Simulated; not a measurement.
# H on Ti(0001), fcc start, 2x2 cell: photoemission fingerprints, part 2 of 4

What would XPS and UPS show for H on Ti(0001), fcc start, 2x2 cell?

DFT, PBE, plane-wave PAW, default files, scalar-relativistic.

So far: The structure; The clean face.

## 2. The clean face (continued)

From the Fermi level. Planar mean, electrostatic potential against z:

```
z (Å)  planar mean, electrostatic potential (eV)
  0.0                                       4.44
  0.5                                       4.46
  1.0                                       4.48
  1.5                                       4.48
  2.0                                       4.48
  2.5                                       4.48
  3.0                                       4.48
  3.5                                       4.48
  4.0                                       4.46
  4.5                                       4.41
  5.0                                       4.26
  5.5                                       3.82
  6.0                                       2.57
  6.5                                     -0.842
  7.0                                      -8.93
  7.5                                      -12.8
  8.0                                      -8.35
  8.5                                     -0.828
  9.0                                      -2.84
  9.5                                      -10.8
 10.0                                      -12.1
 10.5                                      -5.41
 11.0                                    -0.0614
 11.5                                      -4.30
 12.0                                      -11.7
 12.5                                      -11.3
 13.0                                      -4.10
 13.5                                      -2.36
 14.0                                      -9.87
 14.5                                      -12.7
 15.0                                      -7.27
 15.5                                      0.123
 16.0                                       2.86
 16.5                                       3.88
 17.0                                       4.23
 17.5                                       4.35
 18.0                                       4.39
 18.5                                       4.40
 19.0                                       4.40
 19.5                                       4.40
 20.0                                       4.41
 20.5                                       4.41
 21.0                                       4.41
 21.5                                       4.43
```

The spectra weight each projected shell by its atomic cross section (Dirac–Hartree–Slater) and angular factor, for unpolarised light with the analyser at 54.7° from the beam. Broadening, on top of any smearing of the DOS itself: a Gaussian of 0.35 eV and a Lorentzian of 0.05 eV plus 0.05 times the binding energy (full widths), Fermi edge at 300 K. Each atom is damped by exp[−depth/(λ cos θ)], θ = 75° from the normal, λ from the universal curve. Curves are cut 10 eV under the photon energy, above any shell that the free atom's threshold puts out of reach, or at the lower edge of the window: 7.5 eV at 21.2 eV, 7.5 eV at 60 eV, 7.5 eV at 1253.6 eV, 7.5 eV at 1486.7 eV and 7.5 eV at 5414.7 eV. Dipole terms alone, which is rough above 3 keV; no background, satellites or final-state effects.

Share of each shell in the spectrum's area (%), by photon energy:

```
 shell  21.2 eV  60 eV  1253.6 eV  1486.7 eV  5414.7 eV
 Ti 4s      1.0    1.1       35.7       42.8       88.7
Ti 4p*      0.1    0.1        1.7        1.8        1.3
 Ti 3d     98.9   98.8       62.6       55.5       10.0
```

At the Fermi level the DOS is 8.18 states/eV a cell, and on the broadened curves Ti 3d holds 85 % of the total there.

## 3. Relaxing the atoms

System of this step: Ti16H. The cell holds 17 atoms: 1 H and 16 Ti. Cell: a = 5.880 Å, b = 5.880 Å, c = 22.825 Å, α = 90.0°, β = 90.0°, γ = 60.0°. It derives from Ti. How the cell was made: adsorbate; added: H; site: fcc; coverage 0.25 monolayer; cell: 2x2; on one face. Regions: ad, 1 atom (1 H); L1, 4 atoms (4 Ti); L2, 4 atoms (4 Ti); L3, 4 atoms (4 Ti); rest, 4 atoms (4 Ti). Vacuum lies along c.

The cut or typed positions aren't at rest, and spectra shift with geometry, so the relaxation comes first. 8 atoms are held to stand for the bulk. A dipole correction cancels the field between unlike faces.

File input.yaml:

```yaml
crystal:
  lattice:
    - [5.88, 0.0, 0.0]
    - [2.94, 5.0922293743, 0.0]
    - [0.0, 0.0, 22.825]
  atoms:
    - { symbol: H, position: [0.167326281, 0.166666667, 0.671412924] }
    - { symbol: Ti, position: [0.0, 0.0, 0.634173056] }
    - { symbol: Ti, position: [0.5, 0.0, 0.634173056] }
    - { symbol: Ti, position: [0.0, 0.5, 0.634173056] }
    - { symbol: Ti, position: [0.5, 0.5, 0.634173056] }
    - { symbol: Ti, position: [0.833333333, 0.333333333, 0.532311062] }
    - { symbol: Ti, position: [0.333333333, 0.333333333, 0.532311062] }
    - { symbol: Ti, position: [0.833333333, 0.833333333, 0.532311062] }
    - { symbol: Ti, position: [0.333333333, 0.833333333, 0.532311062] }
    - { symbol: Ti, position: [0.0, 0.0, 0.430449069] }
    - { symbol: Ti, position: [0.5, 0.0, 0.430449069] }
    - { symbol: Ti, position: [0.0, 0.5, 0.430449069] }
    - { symbol: Ti, position: [0.5, 0.5, 0.430449069] }
    - { symbol: Ti, position: [0.833333333, 0.333333333, 0.328587076] }
    - { symbol: Ti, position: [0.333333333, 0.333333333, 0.328587076] }
    - { symbol: Ti, position: [0.833333333, 0.833333333, 0.328587076] }
    - { symbol: Ti, position: [0.333333333, 0.833333333, 0.328587076] }
kpoints:
  mp_grid: { grid: [6, 6, 1] }
scf:
  occupations: { method: fermi_dirac, width: 0.05 }
  n_extra_bands: 14
hamiltonian:
  xc: pbe
  pseudopotentials: { kind: paw }
output:
  forces: true
  write_potential: true
  volumetric_format: []
efield:
  axis: 3
  dipole_correction: true
relax:
  f_tol: 0.03
  max_steps: 45
  constraints: [{ sites: [9, 10, 11, 12, 13, 14, 15, 16] }]
```

Command:

```console
dft run input.yaml --threads 4 --pin off --max-ram 20480MiB --backend cpu --events-out ev --progress --plain --runs-dir out
```

Numbers of over 12 decimals in the logs are rounded to 6 here.

The program printed:

```text
[...]
Crystal: 17 atoms, lattice volume = 683.433 Å³
Basis set: ecut = 420 eV, 13277 PW (Γ), exchange–correlation on 80×80×320 points (8 copies of the dense FFT grid, shifted against one another)
Bands: 111, of which v1, the nominal top of the filled ones, is band 97 counted from 1 (96 counted from 0)
Symmetry: 1 space group operations
[...]
k-points: 20 of 36 (time reversal used)
[...]
SCF iter   1: F=—  HF=-40003.933261 eV  |F-HF|=—  |Δ(HF+E_count)|=         —  Δρ=8.41e-3  dr2=4.88e0  ethr=1.77e-3  p=0.032 e·Å  D=8.38e-3 V/Å  ΔV_dip=-0.19 eV  dr2_dipole=1.96e0  V_vac-E_F(+/−)=3.98/4.18 eV  ⟨swp⟩=9.4  Hψ=10545  notcnv=0
[...]
SCF iter   7: F=-40003.873039 eV  HF=-40003.873049 eV  |F-HF|=9.39e-6  |Δ(HF+E_count)|=   2.24e-6  Δρ=2.77e-5  dr2=1.49e-5  ethr=1.17e-8  p=0.022 e·Å  D=5.90e-3 V/Å  ΔV_dip=-0.13 eV  dr2_dipole=4.61e-7  V_vac-E_F(+/−)=4.32/4.46 eV  ⟨swp⟩=14.3  Hψ=21539  notcnv=0
SCF 1 converged in 7 iterations: F = -40003.873039 eV  dr2 = 1.49e-5
  Residual-converged pass: ⟨swp⟩=1.0  Hψ=2300  notcnv=0  max |occ|·‖R‖ = 7.0e-9 eV (tolerance 1.0e-8 eV)  dr2=1.49e-5  dr2_onsite=3.79e-7  max |Δocc| = 8.6e-11
[...]
relax step   1: F+E_penalty+E_count = -40003.87303938 eV  Δ(F+E_penalty+E_count) = +0.000e0 eV  max|allowed force component| = 6.903e-1 eV/Å  Δτ_max = 0.0000 Å  (7 SCF iters, dr2 threshold 2.25e-5 eV, accepted)
[...]
SCF iter   1: F=—  HF=-40004.693346 eV  |F-HF|=—  |Δ(HF+E_count)|=         —  Δρ=1.66e-2  dr2=1.62e1  ethr=3.10e-3  p=0.022 e·Å  D=5.90e-3 V/Å  ΔV_dip=-0.13 eV  dr2_dipole=3.01e0  V_vac-E_F(+/−)=4.34/4.48 eV  ⟨swp⟩=5.7  Hψ=5235  notcnv=0
[...]
SCF iter   7: F=-40003.988628 eV  HF=-40003.988635 eV  |F-HF|=7.02e-6  |Δ(HF+E_count)|=   2.56e-5  Δρ=4.23e-5  dr2=2.21e-5  ethr=1.54e-8  p=0.035 e·Å  D=9.39e-3 V/Å  ΔV_dip=-0.21 eV  dr2_dipole=8.40e-9  V_vac-E_F(+/−)=4.27/4.48 eV  ⟨swp⟩=14.3  Hψ=22251  notcnv=0
WARN: efield: at this solve's end the planar-averaged density reaches 1.37e-5 e/Å³ inside the ramp window [0.9062, 0.0938] (bound 1e-5 e/Å³), and -7.60e-6 e/Å³ on another of its planes; by the running means of the window's planes the mean density over a ramp is at most 1.07e-5 e/Å³, which is held to the bound (the quickstart, § The vacuum guard, A window that rings); the window's nearer edge stands 5.24 Å from this s [...]
SCF 2 converged in 7 iterations: F = -40003.988628 eV  dr2 = 2.21e-5
[...]
relax step   2: F+E_penalty+E_count = -40003.98862817 eV  Δ(F+E_penalty+E_count) = -1.156e-1 eV  max|allowed force component| = 8.387e-1 eV/Å  Δτ_max = 0.1984 Å  (7 SCF iters, dr2 threshold 2.98e-5 eV, accepted)
[...]
SCF iter   6: F=-40004.142616 eV  HF=-40004.142631 eV  |F-HF|=1.54e-5  |Δ(HF+E_count)|=   3.38e-5  Δρ=5.04e-5  dr2=3.58e-5  ethr=2.28e-8  p=0.023 e·Å  D=6.16e-3 V/Å  ΔV_dip=-0.14 eV  dr2_dipole=5.76e-6  V_vac-E_F(+/−)=4.33/4.47 eV  ⟨swp⟩=13.0  Hψ=21061  notcnv=0
[...]
SCF 3 converged in 6 iterations: F = -40004.142616 eV  dr2 = 3.58e-5
relax step   3: F+E_penalty+E_count = -40004.14261585 eV  Δ(F+E_penalty+E_count) = -1.540e-1 eV  max|allowed force component| = 7.336e-2 eV/Å  Δτ_max = 0.0896 Å  (6 SCF iters, dr2 threshold 4.40e-5 eV, accepted)
SCF iter   1: F=—  HF=-40004.145324 eV  |F-HF|=—  |Δ(HF+E_count)|=         —  Δρ=9.32e-4  dr2=6.09e-2  ethr=2.45e-4  p=0.023 e·Å  D=6.16e-3 V/Å  ΔV_dip=-0.14 eV  dr2_dipole=1.87e-2  V_vac-E_F(+/−)=4.33/4.47 eV  ⟨swp⟩=2.2  Hψ=3025  notcnv=0
[...]
SCF iter   7: F=-40004.144185 eV  HF=-40004.144185 eV  |F-HF|=1.67e-8  |Δ(HF+E_count)|=   2.06e-7  Δρ=2.00e-6  dr2=6.90e-8  ethr=5.18e-11  p=0.022 e·Å  D=5.94e-3 V/Å  ΔV_dip=-0.14 eV  dr2_dipole=1.15e-9  V_vac-E_F(+/−)=4.33/4.47 eV  ⟨swp⟩=13.2  Hψ=17122  notcnv=0
[...]
SCF 4 converged in 7 iterations: F = -40004.144185 eV  dr2 = 6.90e-8
relax step   4: F+E_penalty+E_count = -40004.14418469 eV  Δ(F+E_penalty+E_count) = -1.569e-3 eV  max|allowed force component| = 1.313e-2 eV/Å  Δτ_max = 0.0159 Å  (7 SCF iters, accepted)
NSCF: frozen V_eff on 20 k-points
[...]
SCF converged after 7 iterations
Free energy (F): -40004.144185 eV
[...]
Internal energy: -40003.875236 eV  (E = F + TS)
E sigma→0 (E₀):  -40004.009710 eV
Entropy (-TS):   -0.268949 eV (-15.821 meV/atom)
Fermi energy:    2.996489 eV
Dipole field:    D = 0.005916 V/Å  (p = 0.022344 e·Å, saw-weighted, corrected)
Work function:   Φ+ = 4.3321 eV   Φ− = 4.4669 eV
[...]
Vacuum region:   at the solve's end the planar-averaged density reaches 1.16e-5 e/Å³ inside the ramp window [0.9062, 0.0938] (bound 1e-5 e/Å³), and -5.61e-6 e/Å³ on another of its planes; by the running means of the window's planes the mean density over a ramp is at most 1.05e-5 e/Å³, which is held to the bound (the quickstart, § The vacuum guard, A window that rings)
[...]
--- Forces (eV/Å), atoms counted from 1 ---
  atom   1  H     -0.00002621     0.00000234     0.00229391
  atom   2  Ti     0.00242068     0.00138677     0.00371111
  atom   3  Ti    -0.00243290     0.00141808     0.00371749
  atom   4  Ti     0.00002097    -0.00280506     0.00371207
  atom   5  Ti     0.00000756    -0.00000136    -0.00363438
  atom   6  Ti    -0.01142506     0.00659661     0.00022933
  atom   7  Ti     0.01130642     0.00653236     0.00025128
  atom   8  Ti     0.00004141    -0.00000301     0.00055082
  atom   9  Ti    -0.00000378    -0.01312553     0.00023543
  atom  10  Ti     0.01077642     0.00620713    -0.60048147
  atom  11  Ti    -0.01078412     0.00624069    -0.60048714
  atom  12  Ti     0.00002515    -0.01244801    -0.60048476
  atom  13  Ti     0.00003724    -0.00000046    -0.59807875
  atom  14  Ti    -0.01384736     0.00799957     0.60296881
  atom  15  Ti     0.01386252     0.00799875     0.60297007
  atom  16  Ti     0.00001175    -0.00000019     0.57945804
  atom  17  Ti     0.00000831    -0.01599843     0.60296950
  max |Σ_I F_I| component: 9.86e-5 eV/Å
--- Band table (eV; the first three rows and the last of 20) ---
  k-point 0: bands = [... 93 lower, 3.0775, 3.2480, 3.4305, 3.4797, 3.4831, 3.4831, 3.6457, 3.6457, ... 10 higher]
  k-point 1: bands = [... 93 lower, 3.0736, 3.1658, 3.2554, 3.3231, 3.3371, 3.3523, 3.5197, 3.5487, ... 10 higher]
  k-point 2: bands = [... 93 lower, 2.8854, 2.9475, 3.0058, 3.0071, 3.0525, 3.1467, 3.2202, 3.2690, ... 10 higher]
  k-point 19: bands = [... 93 lower, 2.6208, 2.6894, 2.7064, 2.8191, 2.8678, 2.9635, 3.0088, 3.1586, ... 10 higher]
--- Relaxed structure (4 steps of the walk, 4 accepted, 0 SCFs on fresh bases) ---
  F+E_penalty+E_count = -40004.14418469 eV   max|allowed force component| = 1.313e-2 eV/Å
  atoms:
    - { symbol: H, position: [0.166677, 0.166666, 0.678969] }
    - { symbol: Ti, position: [0.000920607, 0.000912168, 0.632393] }
    - { symbol: Ti, position: [0.498183, 0.000912384, 0.632393] }
    - { symbol: Ti, position: [0.000920668, 0.498175, 0.632393] }
    - { symbol: Ti, position: [0.500010, 0.500000, 0.629507] }
    - { symbol: Ti, position: [0.835521, 0.332244, 0.536394] }
    - { symbol: Ti, position: [0.332256, 0.332248, 0.536394] }
    - { symbol: Ti, position: [0.833341, 0.833333, 0.535955] }
    - { symbol: Ti, position: [0.332254, 0.835508, 0.536394] }
    - { symbol: Ti, position: [0.0, 0.0, 0.430449] }
    - { symbol: Ti, position: [0.5, 0.0, 0.430449] }
    - { symbol: Ti, position: [2.7755575615628914e-17, 0.500000, 0.430449] }
    - { symbol: Ti, position: [0.5, 0.500000, 0.430449] }
    - { symbol: Ti, position: [0.833333, 0.333333, 0.328587076] }
    - { symbol: Ti, position: [0.333333333, 0.333333, 0.328587076] }
    - { symbol: Ti, position: [0.833333, 0.833333333, 0.328587076] }
    - { symbol: Ti, position: [0.333333, 0.833333333, 0.328587076] }
```

Elapsed: 3.4 min, on 4 threads of Arm Neoverse V1, shared host; peak memory 2.2 GiB.

Relaxation path:

```
step  energy less that of the first step (eV)  largest force component (eV/Å)
   1                                   0.0000                          0.6903
   2                                  -0.1156                          0.8387
   3                                  -0.2696                          0.0734
   4                                  -0.2711                          0.0131
```

The atoms that moved most (Å):

```
atom      dx      dy      dz  length
  H1  -0.004   0.000   0.172   0.173
 Ti5   0.000   0.000  -0.107   0.107
 Ti6   0.010  -0.006   0.093   0.094
 Ti9   0.000   0.011   0.093   0.094
 Ti7  -0.010  -0.006   0.093   0.094
 Ti8   0.000   0.000   0.083   0.083
 Ti2   0.008   0.005  -0.041   0.042
 Ti4   0.000  -0.009  -0.041   0.042
```

This step gave:

| Item | Value |
| --- | --- |
| free energy | -40004.1442 eV |
| energy at zero smearing | -40004.0097 eV |
| smearing term TS | 0.2689 eV |
| Fermi energy | 2.996 eV |
| symmetry operations | 1 |
| work function, upper face | 4.332 eV |
| work function, lower face | 4.467 eV |

The relaxation ends 16 meV an atom lower, with a largest force component of 0.013 eV/Å on the free atoms. Between step 2 and this run (17 atoms) the value for the work function, upper face moves from 4.41 eV to 4.33 eV.

## 4. Bands by layer

This is the main run. States are solved along the surface zone's path and weighed by where they lie along the normal, since photoemission sees the top layers. The cell holds 4 small cells, so the bands are unfolded.

File input.yaml:

```yaml
crystal:
  lattice:
    - [5.88, 0.0, 0.0]
    - [2.94, 5.0922293743, 0.0]
    - [0.0, 0.0, 22.825]
  atoms:
    - { symbol: H, position: [0.1666767042, 0.1666664129, 0.6789685791] }
    - { symbol: Ti, position: [0.0009206068, 0.0009121681, 0.6323932494] }
    - { symbol: Ti, position: [0.4981831747, 0.0009123838, 0.632392921] }
    - { symbol: Ti, position: [0.0009206682, 0.498175046, 0.6323930928] }
    - { symbol: Ti, position: [0.5000096898, 0.4999999225, 0.6295068126] }
    - { symbol: Ti, position: [0.8355205111, 0.3322438475, 0.5363938543] }
    - { symbol: Ti, position: [0.3322561664, 0.3322475077, 0.5363937391] }
    - { symbol: Ti, position: [0.833340931, 0.8333332896, 0.5359547256] }
    - { symbol: Ti, position: [0.3322543148, 0.8355082439, 0.5363938132] }
    - { symbol: Ti, position: [0.0, 0.0, 0.430449069] }
    - { symbol: Ti, position: [0.5, 0.0, 0.430449069] }
    - { symbol: Ti, position: [0.0, 0.5, 0.430449069] }
    - { symbol: Ti, position: [0.5, 0.5, 0.430449069] }
    - { symbol: Ti, position: [0.833333333, 0.333333333, 0.328587076] }
    - { symbol: Ti, position: [0.333333333, 0.333333333, 0.328587076] }
    - { symbol: Ti, position: [0.833333333, 0.833333333, 0.328587076] }
    - { symbol: Ti, position: [0.333333333, 0.833333333, 0.328587076] }
kpoints:
  mp_grid: { grid: [6, 6, 1] }
scf:
  occupations: { method: fermi_dirac, width: 0.05 }
  n_extra_bands: 19
hamiltonian:
  xc: pbe
  pseudopotentials: { kind: paw }
output:
  forces: true
  write_potential: true
  volumetric_format: []
  dos:
    projected:
      site_lists:
        adsorbate: [0]
        layer_1: [1, 2, 3, 4]
        layer_2: [5, 6, 7, 8]
        layer_3: [9, 10, 11, 12]
        other_layers: [13, 14, 15, 16]
    de: 0.05
    e_range: [-30, 12]
    method: { smearing: { sigma: 0.15, scheme: gaussian } }
  eigenstates:
    kpoints:
      - [0.33333333, -0.33333333, 0.0]
      - [0.25, -0.375, 0.0]
      - [0.16666667, -0.41666667, 0.0]
      - [0.08333333, -0.45833333, 0.0]
      - [0.0, 0.5, 0.0]
      - [-0.08333333, 0.45833333, 0.0]
      # [... 29 more points ...]
      - [0.25, 0.5, 0.0]
      - [0.29166667, -0.41666667, 0.0]
    e_range: [-8.0, 4.0]
    unfold:
      supercell_matrix: [[2, 0, 0], [0, 2, 0], [0, 0, 1]]
      layers:
        axis: 3
        edges: [0.153341, 0.416758, 0.416858, 0.582849, 0.582949, 0.854213]
efield:
  axis: 3
  dipole_correction: true
```

The program printed:

```text
Warning: the atoms were moved onto the symmetric positions of the space group found under crystal.symmetry.tolerance 1.0e-5 (fractional; no operation is sought that the atoms, as they stand in a round, miss by more than twice it, and no atom is moved by as much as it), and the run uses the moved positions. Before a round's move an operation carried an atom to 7.69e-5 Å from where it should land, the largest such dist [...]
[...]
Crystal: 17 atoms, lattice volume = 683.433 Å³
Basis set: ecut = 420 eV, 13277 PW (Γ), exchange–correlation on 80×80×320 points (8 copies of the dense FFT grid, shifted against one another)
Bands: 116, of which v1, the nominal top of the filled ones, is band 97 counted from 1 (96 counted from 0)
Symmetry: 6 space group operations
[...]
k-points: 7 of 36 (time reversal used)
[...]
SCF iter   1: F=—  HF=-40004.206512 eV  |F-HF|=—  |Δ(HF+E_count)|=         —  Δρ=8.34e-3  dr2=4.93e0  ethr=1.77e-3  p=0.029 e·Å  D=7.63e-3 V/Å  ΔV_dip=-0.17 eV  dr2_dipole=2.14e0  V_vac-E_F(+/−)=3.99/4.17 eV  ⟨swp⟩=10.7  Hψ=3876  notcnv=0
[...]
SCF iter   9: F=-40004.144185 eV  HF=-40004.144185 eV  |F-HF|=8.55e-8  |Δ(HF+E_count)|=   5.04e-7  Δρ=3.16e-6  dr2=6.43e-8  ethr=5.18e-11  p=0.022 e·Å  D=5.94e-3 V/Å  ΔV_dip=-0.14 eV  dr2_dipole=6.54e-10  V_vac-E_F(+/−)=4.33/4.47 eV  ⟨swp⟩=20.3  Hψ=6926  notcnv=0
[...]
SCF 1 converged in 9 iterations: F = -40004.144185 eV  dr2 = 6.43e-8
[...]
efield: sawtooth ramp at fractional position 0.9538 (kept from the solve that this one continues, or follows in the run), width 0.1000; the density the first Hamiltonian is built on has a dipole p = 0.022 e·Å; the dipole correction subtracts the counter field D = 5.94e-3 V/Å, which shifts the + side's vacuum level by -0.14 eV against the − side's; the planar-averaged density in the ramp window peaks in size at 1.2e-5 e/Å³
[...]
SCF converged after 9 iterations
Free energy (F): -40004.144185 eV
[...]
Internal energy: -40003.875236 eV  (E = F + TS)
E sigma→0 (E₀):  -40004.009711 eV
Entropy (-TS):   -0.268949 eV (-15.821 meV/atom)
Fermi energy:    2.997141 eV
Dipole field:    D = 0.005926 V/Å  (p = 0.022381 e·Å, saw-weighted, corrected)
Work function:   Φ+ = 4.3319 eV   Φ− = 4.4670 eV
[...]
--- Forces (eV/Å), atoms counted from 1 ---
  atom   1  H     -0.00000000     0.00000000     0.00230062
  atom   2  Ti     0.00242343     0.00139917     0.00375684
  atom   3  Ti    -0.00242343     0.00139917     0.00375684
  atom   4  Ti     0.00000000    -0.00279834     0.00375684
  atom   5  Ti    -0.00000000    -0.00000000    -0.00353521
  atom   6  Ti    -0.01134609     0.00655067     0.00019534
  atom   7  Ti     0.01134609     0.00655067     0.00019534
  atom   8  Ti     0.00000000     0.00000000     0.00051074
  atom   9  Ti    -0.00000000    -0.01310133     0.00019534
  atom  10  Ti     0.01080409     0.00623775    -0.60048212
  atom  11  Ti    -0.01080409     0.00623775    -0.60048212
  atom  12  Ti    -0.00000000    -0.01247549    -0.60048212
  atom  13  Ti    -0.00000000    -0.00000000    -0.59809450
  atom  14  Ti    -0.01385513     0.00799926     0.60299186
  atom  15  Ti     0.01385513     0.00799926     0.60299186
  atom  16  Ti     0.00000000     0.00000000     0.57947258
  atom  17  Ti     0.00000000    -0.01599852     0.60299186
  max |Σ_I F_I| component: 4.00e-5 eV/Å
--- Band table (eV; the first three rows and the last of 7) ---
  k-point 0: bands = [... 93 lower, 3.0781, 3.2487, 3.4311, 3.4804, 3.4838, 3.4838, 3.6463, 3.6463, ... 15 higher]
  k-point 1: bands = [... 93 lower, 3.0743, 3.1665, 3.2561, 3.3238, 3.3377, 3.3529, 3.5204, 3.5493, ... 15 higher]
  k-point 2: bands = [... 93 lower, 2.8861, 2.9482, 3.0064, 3.0077, 3.0532, 3.1473, 3.2209, 3.2696, ... 15 higher]
  k-point 6: bands = [... 93 lower, 2.6155, 2.6238, 2.6346, 2.6750, 2.6805, 2.9369, 2.9549, 2.9628, ... 15 higher]
```

Run time: 2.7 min. Hardware: 4 threads; peak memory 3.1 GiB; 11 min of CPU time.

Numbers from this step:

```
Fermi energy           : 2.997 eV
symmetry operations    : 6
DOS at the Fermi level : 31.62 states/eV/cell
```

(Continued in part 3 of 4.)

[Logs are printed without paths, hosts, clocks, repeated set-up lines and the standing remarks that a program may print on its own settings, such as how far it seeks lower states.]

[Hosts, paths, dates, database ids (printed as entryN), source tags and the programs' standing remarks are cut or masked in the printed files.]

[Maps of the electrostatic potential energy from the program leave out the sawtooth potential of an applied field or a dipole correction, so their vacuum need not be flat; work functions include it.]
